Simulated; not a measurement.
Computed results, one entry a study.

```
Cs2SrSi2, from a guessed structure to a relaxed one
1.0
    -2.40022    2.40022    7.79640
     2.40022   -2.40022    7.79640
     2.40022    2.40022   -7.79640
Cs Sr Si
2 1 2
Direct
  0.25000 0.75000 0.50000
  0.75000 0.25000 0.50000
  0.00000 0.00000 0.00000
  0.57199 0.57199 0.00000
  0.42801 0.42801 0.00000
# method: DFT, PBEsol, plane-wave PAW, files of the set soft_1, scalar-relativistic, no spin, cell and ions relaxed at zero pressure; PAW set soft_1
# program: unnamed code
# settings: cutoff 420 eV, 7×7×7 k-mesh, Fermi-Dirac occupations, smearing width 0.05 eV, PAW set soft 1
# cost: 1 run, 13 s in all on 4 threads of AMD EPYC 9B45 (Zen 5), shared host (the runs of this entry)
# notes: Spin-orbit coupling is left out, which can matter for elements this heavy.
# space group, relaxed: I4/mmm
# conventional cell: a = 4.800, b = 4.800, c = 15.593 Å; α = 90.0°, β = 90.0°, γ = 90.0°
# volume per atom: 35.93 Å³ (guess 43.73)
```

```
HfZrRh4: relaxing a made-up structure
1.0
     0.00000    3.67683    3.67683
     3.67683    0.00000    3.67683
     3.67683    3.67683    0.00000
Hf Rh Zr
1 4 1
Direct
  0.50000 0.50000 0.50000
  0.37576 0.87475 0.87475
  0.87475 0.87475 0.87475
  0.87475 0.87475 0.37576
  0.87475 0.37576 0.87475
  0.25000 0.25000 0.25000
# method: DFT, PBE, plane-wave PAW, files of the set soft_1, scalar-relativistic, no spin, cell and ions relaxed at zero pressure; PAW set soft_1
# program: unnamed code
# settings: cutoff 420 eV, 7×7×7 k-mesh, Fermi-Dirac occupations, smearing width 0.05 eV, PAW set soft 1
# cost: 1 run, 6.1 s in all on 4 threads of AMD EPYC 9B45 (Zen 5), shared host (the runs of this entry)
# notes: Spin-orbit coupling is left out, which can matter for elements this heavy. The runs have no spin, and magnetism wasn’t tested.
# space group, relaxed: F-43m
# conventional cell: a = 7.354, b = 7.354, c = 7.354 Å; α = 90.0°, β = 90.0°, γ = 90.0°
# volume per atom: 16.57 Å³ (guess 15.15)
```

```
A hypothetical structure for ZrCo4Mo
1.0
     0.00000    3.37846    3.37846
     3.37846    0.00000    3.37846
     3.37846    3.37846    0.00000
Mo Zr Co
1 1 4
Direct
  0.75000 0.75000 0.75000
  0.00000 0.00000 0.00000
  0.37505 0.37505 0.87486
  0.37505 0.87486 0.37505
  0.37505 0.37505 0.37505
  0.87486 0.37505 0.37505
# method: DFT, PBE, plane-wave PAW, files of the set soft_1, scalar-relativistic, ferromagnetic start, cell and ions relaxed at zero pressure; PAW set soft_1
# program: unnamed code
# settings: cutoff 420 eV, 7×7×7 k-mesh, Fermi-Dirac occupations, smearing width 0.05 eV, collinear spin, PAW set soft 1, starting moments 1 0 2 2 2 2 μB
# cost: 1 run, 19 s in all on 4 threads of AMD EPYC 9B45 (Zen 5), shared host (the runs of this entry)
# notes: In doubt: warnings of the run leave room for a lower electronic state, so energies may not be the lowest and differences between runs may mislead. The program’s warnings: earlier solves read negative, negative dielectric reading and seeded moment not kept.
# space group, relaxed: F-43m
# conventional cell: a = 6.757, b = 6.757, c = 6.757 Å; α = 90.0°, β = 90.0°, γ = 90.0°
# volume per atom: 12.85 Å³ (guess 13.59)
# total moment: 0.00 μB in the cell of 6 atoms
```

[Logs are printed without paths, hosts, clocks, repeated set-up lines and the standing remarks that a program may print on its own settings, such as how far it seeks lower states.]

[Hosts, paths, dates, database ids (printed as entryN), source tags and the programs' standing remarks are cut or masked in the printed files.]
